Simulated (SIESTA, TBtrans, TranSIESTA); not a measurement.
# Green-function transport: Ag(111) with the stacking steps - + + -, part 2 of 4

Aim: how much does the transmission of Ag(111) with the stacking steps - + + - hang on the level of theory, and what does each level cost? The current runs along the third cell vector; the first and last atoms are layers of the leads.

SIESTA 5.4.2, TranSIESTA 5.4.2 and TBtrans 5.4.2; PBE, numerical atomic orbitals (DZP), PseudoDojo norm-conserving files converted to PSML; other levels are named step by step (the session's first sound run).

So far. Step 2 (The electrode): SIESTA lists orbital radii in bohr. The longest on the lead's atoms, 6.90 bohr, is 3.65 Å, so two such orbitals overlap up to 7.30 Å; the nearest atoms of layers two apart are 9.73 Å apart. The projectors of the pseudopotentials let the Hamiltonian reach a little farther than the overlap. Step 3 (The junction at zero bias, case PBE, DZP): The open region is not held to a fixed charge; it ends 0.0029 electron under neutrality, which is small.

### Step 4. Transmission at zero bias, case PBE, DZP

This step: PBE, numerical atomic orbitals (DZP), PseudoDojo norm-conserving files converted to PSML; open system by non-equilibrium Green functions (TBtrans 5.4.2).

T(E) comes from the Green function of the saved Hamiltonian with both leads attached, energy by energy.

Contents of TBT.fdf:

```
TS.Voltage 0 eV
%block TBT.k
  18 0 0 0.0
  0 18 0 0.0
  0 0 1 0.0
%endblock TBT.k
%block TBT.Contour.line
  from -1.02 eV to 1.02 eV
  delta 0.04 eV
  method mid-rule
%endblock TBT.Contour.line
TBT.T.Bulk true
TBT.DOS.Gf true
TBT.T.Eig 0
TBT.Elecs.Eta 0.0001 eV
%include DEV.fdf
```

Started as:

```
$ OMP_NUM_THREADS=1 mpirun -n 4 tbtrans TBT.fdf > dzp.tbt0.out
```

What it wrote:

```text
[set-up: chosen lines alone; mixer, timer, moment and ruler lines and repeats of a warning are left out throughout]
                           *  WELCOME TO TBtrans  *
reinit: Reading from file TBT.fdf
reinit: System Label: DEV
tbt: Number of transport k-points = 164
tbt: Electronic temperature (reference)             =  300.0000 K
tbt: No applied bias
tbt:           >> Electrodes <<
tbt: >> Left
tbt:   Chemical shift                               =    0.000000 eV
tbt:   Electronic temperature                       =  300.000000 K
tbt:   Electrode self-energy imaginary Eta          =  0.1000E-03 eV
tbt: >> Right
tbt:   Chemical shift                               =    0.000000 eV
tbt:   Electronic temperature                       =  300.000000 K
tbt:   Electrode self-energy imaginary Eta          =  0.1000E-03 eV
ts:              >> TBtrans contour <<
 Left principal cell is perfect!
 Right principal cell is perfect!
Region (10): [A]-device
  [ 4 -- 13 ]
  [ 1 -- 3 ]
  [ 4 -- 6 ]
  [ 14 -- 16 ]
  [ 11 -- 13 ]
Region (5): [TRI] device region
tbt: [memory] sum of electrode and sparse: 5.202 MB
tbt: Estimated file size of DEV.TBT.nc: 9.805 MB
[...]
Currents (ensure entire Fermi function window):
Left -> Right, V [V] / I [A]:  0.00000     V /  0.00000     A
Left -> Right, V [V] / P [W]:  0.00000     V /  0.00000     W
```

Run time: 45 s. Hardware: 4 MPI ranks of Arm Neoverse V2, shared host; peak memory 0.18 GiB.

This step gave:

| Item | Value |
| --- | --- |
| transmission at the Fermi level | 0.7926 |
| open channels of the lead | 0.8053 |
| conductance | 0.7975 G₀ |
| conductance per area | 8.29e14 S/m² |

One spin. The transmission by energy, zero at the Fermi level:

```csv
energy (eV),transmission
-1.000,0.648
-0.920,0.650
-0.800,0.658
-0.720,0.669
-0.600,0.665
-0.520,0.702
-0.440,0.740
-0.320,0.774
-0.240,0.777
-0.160,0.781
-0.040,0.814
0.000,0.793
0.040,0.790
0.160,0.792
0.240,0.792
0.320,0.795
0.440,0.781
0.520,0.786
0.600,0.799
0.720,0.876
0.800,0.878
0.920,0.879
1.000,0.879
```

At the mean Fermi level; k in fractions of b1, b2. Transmission by k, the first 40 of 164 rows:

```csv
k1,k2,weight,t
-0.4444,-2.09e-17,0.006173,0.9994
-0.3889,2.33e-17,0.006173,0.9999
-0.3333,-3.27e-18,0.006173,0.9998
-0.2778,1.98e-18,0.006173,0.9997
-0.2222,-1.04e-17,0.006173,0.9998
-0.1667,-1.64e-18,0.006173,0.9999
-0.1111,-5.22e-18,0.006173,0.9999
-0.05556,-2.61e-18,0.006173,2.12e-6
0,0,0.003086,8.51e-10
0.5,2.97e-17,0.003086,0.06873
-0.4444,0.05556,0.006173,0.9
-0.3889,0.05556,0.006173,0.9999
-0.3333,0.05556,0.006173,0.9999
-0.2778,0.05556,0.006173,0.9996
-0.2222,0.05556,0.006173,0.9997
-0.1667,0.05556,0.006173,0.9999
-0.1111,0.05556,0.006173,0.9999
-0.05556,0.05556,0.006173,0.9998
0,0.05556,0.006173,2.12e-6
0.05556,0.05556,0.006173,2.12e-6
0.1111,0.05556,0.006173,0.9998
0.1667,0.05556,0.006173,0.9999
0.2222,0.05556,0.006173,0.9999
0.2778,0.05556,0.006173,0.9997
0.3333,0.05556,0.006173,0.9996
0.3889,0.05556,0.006173,0.9999
0.4444,0.05556,0.006173,0.9999
0.5,0.05556,0.006173,0.9002
-0.4444,0.1111,0.006173,1.68e-16
-0.3889,0.1111,0.006173,0.9901
-0.3333,0.1111,0.006173,0.9999
-0.2778,0.1111,0.006173,0.9998
-0.2222,0.1111,0.006173,0.9994
-0.1667,0.1111,0.006173,0.9997
-0.1111,0.1111,0.006173,0.9999
-0.05556,0.1111,0.006173,0.9999
0,0.1111,0.006173,0.9999
0.05556,0.1111,0.006173,0.9998
0.1111,0.1111,0.006173,0.9999
0.1667,0.1111,0.006173,0.9999
```

Mulliken DOS an atom, one spin over height of the atomic layer and energy from the Fermi level.

Ten even steps from '_' (0.082 states/eV) to '@' (0.196 states/eV), each cell a mean:
```
--==================
==++++======++++++==
++****************++
%%@@@@@@@@@@@@@@@@%%
==++++********++++==
::::::::::::::::--::
::::::::::::::::::::
..::::::::::::::::::
..::::::::::::::::..
::--------------::::
::----======------::
--==++******++====--
==++**++==++**++++==
++++++++==++++++****
++**####**####****++
++****++++**********
==++**********++++==
____________________
______......________
__....::..::......__
........__......::..
..::............::..
```
Columns: height of the atomic layer (Å) from 8.39 to 29.9; rows upwards: energy from the Fermi level (eV) from -1 to 1.

One spin. The open channels of the lead by energy, zero at the Fermi level:

energy (eV), open channels of the lead and a bar from the least value:
```
   -1.000      0.670 
   -0.960      0.670 
   -0.880      0.670 
   -0.840      0.670 
   -0.800      0.670 
   -0.720      0.670 
   -0.680      0.670 
   -0.640      0.670 
   -0.560      0.670 
   -0.520      0.707 #####
   -0.440      0.744 ###########
   -0.400      0.781 ################
   -0.360      0.781 ################
   -0.280      0.818 #####################
   -0.240      0.824 ######################
   -0.200      0.824 ######################
   -0.120      0.824 ######################
   -0.080      0.824 ######################
   -0.040      0.824 ######################
    0.000      0.805 ###################
    0.040      0.805 ###################
    0.080      0.805 ###################
    0.120      0.805 ###################
    0.200      0.805 ###################
    0.240      0.805 ###################
    0.280      0.805 ###################
    0.360      0.805 ###################
    0.400      0.805 ###################
    0.440      0.805 ###################
    0.520      0.805 ###################
    0.560      0.805 ###################
    0.640      0.842 #########################
    0.680      0.879 ##############################
    0.720      0.879 ##############################
    0.800      0.879 ##############################
    0.840      0.879 ##############################
    0.880      0.879 ##############################
    0.960      0.879 ##############################
    1.000      0.879 ##############################
```

One spin; device region. Table of density of states, device by energy, zero at the Fermi level; read off at these points:

```csv
energy (eV),"density of states, device (states/eV)"
-1.000,1.00
-0.960,1.00
-0.880,0.990
-0.840,0.989
-0.800,0.994
-0.720,0.951
-0.680,0.912
-0.640,0.884
-0.560,0.848
-0.520,1.42
-0.480,1.82
-0.440,1.43
-0.400,1.58
-0.360,1.63
-0.280,1.51
-0.240,1.46
-0.200,1.44
-0.120,1.45
-0.080,1.47
-0.040,1.43
0.000,1.28
0.040,1.24
0.080,1.22
0.120,1.19
0.200,1.11
0.240,1.09
0.280,1.08
0.360,1.07
0.400,1.14
0.440,1.08
0.520,1.14
0.560,1.16
0.640,1.75
0.680,2.04
0.720,1.81
0.800,1.49
0.840,1.42
0.880,1.37
0.960,1.31
1.000,1.30
```

The conductance is 0.798 G0. By hand: With G0 = 2e²/h = 77.48 µS, G = 0.798 × 77.48 µS = 61.8 µS, a resistance of 16.2 kΩ a cell. Per area that is a resistance of 0.00121 Ω µm².

### Step 5. Self-consistent junction, 0 V, case basis TZP

This step: PBE, numerical atomic orbitals (TZP), PseudoDojo norm-conserving files converted to PSML; open system by non-equilibrium Green functions (TranSIESTA 5.4.2).

Changed here: basis TZP. A smaller basis is cheaper as a rule and a larger one more complete; the conductance shows what that is worth. The electrode was run again at this level first.

Contents of DEV.fdf:

```
SystemLabel DEV
NumberOfAtoms 16
NumberOfSpecies 1
%block ChemicalSpeciesLabel
  1 47 Ag
%endblock ChemicalSpeciesLabel
LatticeConstant 1.0 Ang
%block LatticeVectors
  2.934493 0.000000 0.000000
  1.467247 2.541346 0.000000
  0.000000 0.000000 38.336058
%endblock LatticeVectors
AtomicCoordinatesFormat Ang
%block AtomicCoordinatesAndAtomicSpecies
  0.000000 0.000000 1.198002 1
  1.467247 0.847115 3.594005 1
  2.934493 1.694230 5.990009 1
  0.000000 0.000000 8.386013 1
  1.467247 0.847115 10.782016 1
  2.934493 1.694230 13.178020 1
  1.467247 0.847115 15.574024 1
  2.934493 1.694230 17.970027 1
  0.000000 0.000000 20.366031 1
  2.934493 1.694230 22.762034 1
  0.000000 0.000000 25.158038 1
  1.467247 0.847115 27.554042 1
  2.934493 1.694230 29.950045 1
  0.000000 0.000000 32.346049 1
  1.467247 0.847115 34.742052 1
  2.934493 1.694230 37.138056 1
%endblock AtomicCoordinatesAndAtomicSpecies
XC.Functional GGA
XC.Authors PBE
PAO.BasisSize TZP
PAO.EnergyShift 0.01 Ry
PAO.SplitNorm 0.15
Mesh.Cutoff 300 Ry
ElectronicTemperature 300 K
Spin non-polarized
MaxSCFIterations 200
SCF.MustConverge true
SCF.DM.Tolerance 0.002
SCF.H.Tolerance 0.03 eV
TS.SCF.DM.Tolerance 0.0001
TS.SCF.H.Tolerance 2.205e-04 Ry
SCF.Mixer.Method Pulay
SCF.Mixer.Weight 0.05
SCF.Mixer.History 10
WriteMullikenPop 1
%block kgrid.MonkhorstPack
  10 0 0 0.0
  0 10 0 0.0
  0 0 2 0.0
%endblock kgrid.MonkhorstPack
%block TS.Elecs
  Left
  Right
%endblock TS.Elecs
%block TS.Elec.Left
  HS ELEC.TSHS
  DM-init bulk
  chemical-potential Left
  semi-inf-direction -A3
  electrode-position 1
  bulk true
  Eta 0.0001 eV
  Out-of-core true
  tbt.Out-of-core false
%endblock TS.Elec.Left
%block TS.Elec.Right
  HS ELEC.TSHS
  DM-init bulk
  chemical-potential Right
  semi-inf-direction +A3
  electrode-position end -1
  bulk true
  Eta 0.0001 eV
  Out-of-core true
  tbt.Out-of-core false
%endblock TS.Elec.Right
%block TS.ChemPots
  Left
  Right
%endblock TS.ChemPots
%block TS.ChemPot.Left
  mu V/2
  contour.eq
    begin
      C-Left
      T-Left
    end
%endblock TS.ChemPot.Left
%block TS.Contour.C-Left
  part circle
  from -110.0 eV + V/2 to -10 kT + V/2
  points 40
  method g-legendre
%endblock TS.Contour.C-Left
%block TS.Contour.T-Left
  part tail
  from prev to inf
  points 10
  method g-fermi
%endblock TS.Contour.T-Left
%block TS.ChemPot.Right
  mu -V/2
  contour.eq
    begin
      C-Right
      T-Right
    end
%endblock TS.ChemPot.Right
%block TS.Contour.C-Right
  part circle
  from -110.0 eV - V/2 to -10 kT - V/2
  points 40
  method g-legendre
%endblock TS.Contour.C-Right
%block TS.Contour.T-Right
  part tail
  from prev to inf
  points 10
  method g-fermi
%endblock TS.Contour.T-Right
TS.Elecs.Neglect.Principal true
TS.Contours.Eq.Pole 2.5 eV
%block TS.Contours.nEq
  neq
%endblock TS.Contours.nEq
%block TS.Contour.nEq.neq
  part line
  from -|V|/2 - 5 kT to |V|/2 + 5 kT
  delta 0.02 eV
  method mid-rule
%endblock TS.Contour.nEq.neq
Diag.ParallelOverK true
SaveElectrostaticPotential true
DM.UseSaveDM true
SolutionMethod transiesta
TS.Voltage 0 eV
TS.SCF.dQ.Converge false
TS.Contours.nEq.Eta 0.005 eV
```

Started as:

```
$ OMP_NUM_THREADS=1 mpirun -n 4 siesta DEV.fdf > tzp.scf0.out
```

What it wrote:

```text
[...]
initatomlists: Number of atoms, orbitals, and projectors:     16   400   288
siesta: k-grid: Number of k-points = 116
ts: Voltage                                         =    0.0000 Volts
Attempting to read DM, EDM from TSDE file... Failed...
Attempting to read DM from file... Failed...
InitMesh: MESH = 30 x 30 x 400 = 360000
[...]
iscf     Eharris(eV)        E_KS(eV)     FreeEng(eV)     dDmax    Ef(eV) dHmax(eV)
[...]
ts-scf:   11   -75801.223090   -75801.250451   -75801.250451  0.000539 -3.271741  0.142255
[...]
ts-scf:   13   -75801.315376   -75801.299046   -75801.299046  0.000219 -3.271741  0.007154
ts-q:   189.692    56.691     0.307    56.691     0.307 -0.293E-02
ts-scf:   14   -75801.304644   -75801.301723   -75801.301723  0.000046 -3.271741  0.001580
[...]
SCF Convergence by DM+H criterion
max |DM_out - DM_in|         :     0.0000459151
max |H_out - H_in|      (eV) :     0.0015799370
     Q(TS) - Q(dev)          :    -0.0029325616
SCF cycle converged after 14 iterations
Total charge                  [Q]  :    303.99707
Excess charge                [dQ]  : -2.93256E-03
siesta:         Total =  -67475.481773
siesta:         Fermi =      -3.271741
Job completed
```

Wall time 4 min (4 MPI ranks); peak memory 1 GiB.

The open region is not held to a fixed charge; it ends 0.0029 electron under neutrality, which is small.

### Step 6. T(E) at 0 V, case basis TZP

This step: PBE, numerical atomic orbitals (TZP), PseudoDojo norm-conserving files converted to PSML; open system by non-equilibrium Green functions (TBtrans 5.4.2).

TBT.fdf is that of step 4.

Started as:

```
$ OMP_NUM_THREADS=1 mpirun -n 4 tbtrans TBT.fdf > tzp.tbt0.out
```

What it wrote:

```text
[set-up: chosen lines alone; mixer, timer, moment and ruler lines and repeats of a warning are left out throughout]
                           *  WELCOME TO TBtrans  *
reinit: Reading from file TBT.fdf
reinit: System Label: DEV
tbt: Number of transport k-points = 164
tbt: Electronic temperature (reference)             =  300.0000 K
tbt: No applied bias
tbt:           >> Electrodes <<
tbt: >> Left
tbt:   Chemical shift                               =    0.000000 eV
tbt:   Electronic temperature                       =  300.000000 K
[...]
tbt:   Electronic temperature                       =  300.000000 K
tbt:   Electrode self-energy imaginary Eta          =  0.1000E-03 eV
ts:              >> TBtrans contour <<
 Left principal cell is perfect!
 Right principal cell is perfect!
Region (10): [A]-device
  [ 4 -- 13 ]
  [ 1 -- 3 ]
  [ 4 -- 6 ]
  [ 14 -- 16 ]
  [ 11 -- 13 ]
Region (6): [TRI] device region
tbt: [memory] sum of electrode and sparse: 7.781 MB
tbt: Estimated file size of DEV.TBT.nc: 12.869 MB
[...]
Currents (ensure entire Fermi function window):
Left -> Right, V [V] / I [A]:  0.00000     V /  0.00000     A
Left -> Right, V [V] / P [W]:  0.00000     V /  0.00000     W
```

Run time: 92 s. Hardware: 4 MPI ranks; peak memory 0.24 GiB.

One spin. The transmission by energy, zero at the Fermi level:

energy (eV), transmission and a bar from the least value:
```
   -1.000      0.648 
   -0.960      0.648 
   -0.880      0.650 
   -0.840      0.652 #
   -0.800      0.657 #
   -0.720      0.669 ###
   -0.680      0.668 ###
   -0.640      0.666 ##
   -0.560      0.665 ##
   -0.520      0.702 #######
   -0.440      0.740 ############
   -0.400      0.743 ############
   -0.360      0.755 ##############
   -0.280      0.780 #################
   -0.240      0.777 #################
   -0.200      0.778 #################
   -0.120      0.786 ##################
   -0.080      0.802 ####################
   -0.040      0.814 ######################
    0.000      0.794 ###################
    0.040      0.790 ###################
    0.080      0.792 ###################
    0.120      0.795 ###################
    0.200      0.792 ###################
    0.240      0.793 ###################
    0.280      0.794 ###################
    0.360      0.797 ###################
    0.400      0.797 ###################
    0.440      0.781 #################
    0.520      0.786 ##################
    0.560      0.805 ####################
    0.640      0.841 #########################
    0.680      0.866 ############################
    0.720      0.878 ##############################
    0.800      0.878 ##############################
    0.840      0.878 ##############################
    0.880      0.879 ##############################
    0.960      0.879 ##############################
    1.000      0.879 ##############################
```

The conductance is 0.798 G0, within 0.5 % of that of the case PBE, DZP. Per area that is a resistance of 0.00121 Ω µm².

### Step 7. The junction at zero bias, case periodic cell

This step: PBE, numerical atomic orbitals (DZP), PseudoDojo norm-conserving files converted to PSML; periodic run of the junction (SIESTA 5.4.2).

Changed here: periodic cell. A periodic run needs no contour and no self-energies in its cycle; at zero bias it agrees with the open one where the leads screen well.

Changes to DEV.fdf since step 5:

```diff
@@ -33,3 +33,3 @@
 XC.Authors PBE
-PAO.BasisSize TZP
+PAO.BasisSize DZP
 PAO.EnergyShift 0.01 Ry
@@ -41,6 +41,4 @@
 SCF.MustConverge true
-SCF.DM.Tolerance 0.002
-SCF.H.Tolerance 0.03 eV
-TS.SCF.DM.Tolerance 0.0001
-TS.SCF.H.Tolerance 2.205e-04 Ry
+SCF.DM.Tolerance 0.0001
+SCF.H.Tolerance 0.001 eV
 SCF.Mixer.Method Pulay
@@ -138,5 +136,3 @@
 DM.UseSaveDM true
-SolutionMethod transiesta
-TS.Voltage 0 eV
-TS.SCF.dQ.Converge false
-TS.Contours.nEq.Eta 0.005 eV
+SolutionMethod diagon
+TS.HS.Save true
```

Started as:

```
$ OMP_NUM_THREADS=1 mpirun -n 4 siesta DEV.fdf > periodic.scf0.out
```

What it wrote:

```text
[...]
initatomlists: Number of atoms, orbitals, and projectors:     16   304   288
siesta: k-grid: Number of k-points = 116
Attempting to read DM from file... Failed...
InitMesh: MESH = 30 x 30 x 400 = 360000
[...]
iscf     Eharris(eV)        E_KS(eV)     FreeEng(eV)     dDmax    Ef(eV) dHmax(eV)
[...]
scf:   17   -67474.070203   -67474.070201   -67474.080773  0.000112 -2.160162  0.002945
   scf:   18   -67474.070202   -67474.070202   -67474.080774  0.000187 -2.160153  0.001401
   scf:   19   -67474.070202   -67474.070202   -67474.080774  0.000023 -2.160144  0.001099
   scf:   20   -67474.070201   -67474.070202   -67474.080774  0.000018 -2.160115  0.000942
[...]
SCF Convergence by DM+H criterion
max |DM_out - DM_in|         :     0.0000178711
max |H_out - H_in|      (eV) :     0.0009422091
SCF cycle converged after 20 iterations
siesta:         Total =  -67474.070202
siesta:         Fermi =      -2.160115
Job completed
```

Wall time 70 s (4 MPI ranks); peak memory 0.9 GiB.

Counted from each run's Fermi level, the end layer's on-site energies lie 0.033 eV from those of the bulk electrode, a small step on average.

### Step 8. Transmission at zero bias, case periodic cell

This step: PBE, numerical atomic orbitals (DZP), PseudoDojo norm-conserving files converted to PSML; Hamiltonian of the periodic cell between leads' self-energies (TBtrans 5.4.2).

Changes to TBT.fdf since step 6:

```diff
@@ -1,2 +1,3 @@
 TS.Voltage 0 eV
+TBT.HS DEV.TSHS
 %block TBT.k
```

Started as:

```
$ OMP_NUM_THREADS=1 mpirun -n 4 tbtrans TBT.fdf > periodic.tbt0.out
```

What it wrote:

```text
[set-up: chosen lines alone; mixer, timer, moment and ruler lines and repeats of a warning are left out throughout]
                           *  WELCOME TO TBtrans  *
reinit: Reading from file TBT.fdf
reinit: System Label: DEV
tbt: Number of transport k-points = 164
tbt: Electronic temperature (reference)             =  300.0000 K
tbt: No applied bias
tbt:           >> Electrodes <<
tbt: >> Left
tbt:   Chemical shift                               =    0.000000 eV
tbt:   Electronic temperature                       =  300.000000 K
[...]
tbt:   Electronic temperature                       =  300.000000 K
tbt:   Electrode self-energy imaginary Eta          =  0.1000E-03 eV
ts:              >> TBtrans contour <<
 Left principal cell is perfect!
 Right principal cell is perfect!
Region (10): [A]-device
  [ 4 -- 13 ]
  [ 1 -- 3 ]
  [ 4 -- 6 ]
  [ 14 -- 16 ]
  [ 11 -- 13 ]
Region (5): [TRI] device region
tbt: [memory] sum of electrode and sparse: 5.202 MB
tbt: Estimated file size of DEV.TBT.nc: 9.805 MB
[...]
Currents (ensure entire Fermi function window):
Left -> Right, V [V] / I [A]:  0.00000     V /  0.00000     A
Left -> Right, V [V] / P [W]:  0.00000     V /  0.00000     W
```

The job ended after 44 s (4 MPI ranks; peak memory 0.2 GiB).

One spin. Table of transmission by energy, zero at the Fermi level:

energy (eV), transmission and a bar from the least value:
```
   -1.000      0.648 
   -0.920      0.649 
   -0.880      0.650 
   -0.800      0.655 #
   -0.720      0.669 ###
   -0.640      0.666 ##
   -0.600      0.665 ##
   -0.520      0.687 #####
   -0.440      0.738 ############
   -0.360      0.747 #############
   -0.320      0.768 ################
   -0.240      0.777 #################
   -0.160      0.779 #################
   -0.120      0.784 ##################
   -0.040      0.810 #####################
    0.000      0.794 ###################
    0.040      0.791 ###################
    0.120      0.795 ###################
    0.160      0.793 ###################
    0.240      0.791 ###################
    0.320      0.794 ###################
    0.360      0.794 ###################
    0.440      0.780 #################
    0.520      0.783 ##################
    0.600      0.787 ##################
    0.640      0.825 #######################
    0.720      0.867 #############################
    0.800      0.877 ##############################
    0.880      0.878 ##############################
    0.920      0.878 ##############################
    1.000      0.878 ##############################
```

The conductance is 0.797 G0, within 0.5 % of that of the case PBE, DZP. Per area that is a resistance of 0.00121 Ω µm².

(Continued in part 3 of 4.)

[Logs are printed without paths, hosts, clocks, repeated set-up lines and the standing remarks that a program may print on its own settings, such as how far it seeks lower states.]

[Hosts, paths, dates, database ids (printed as entryN), source tags and the programs' standing remarks are cut or masked in the printed files.]

[The hand estimate by Mott's formula is printed only where it lies within 25 % of the full integral.]
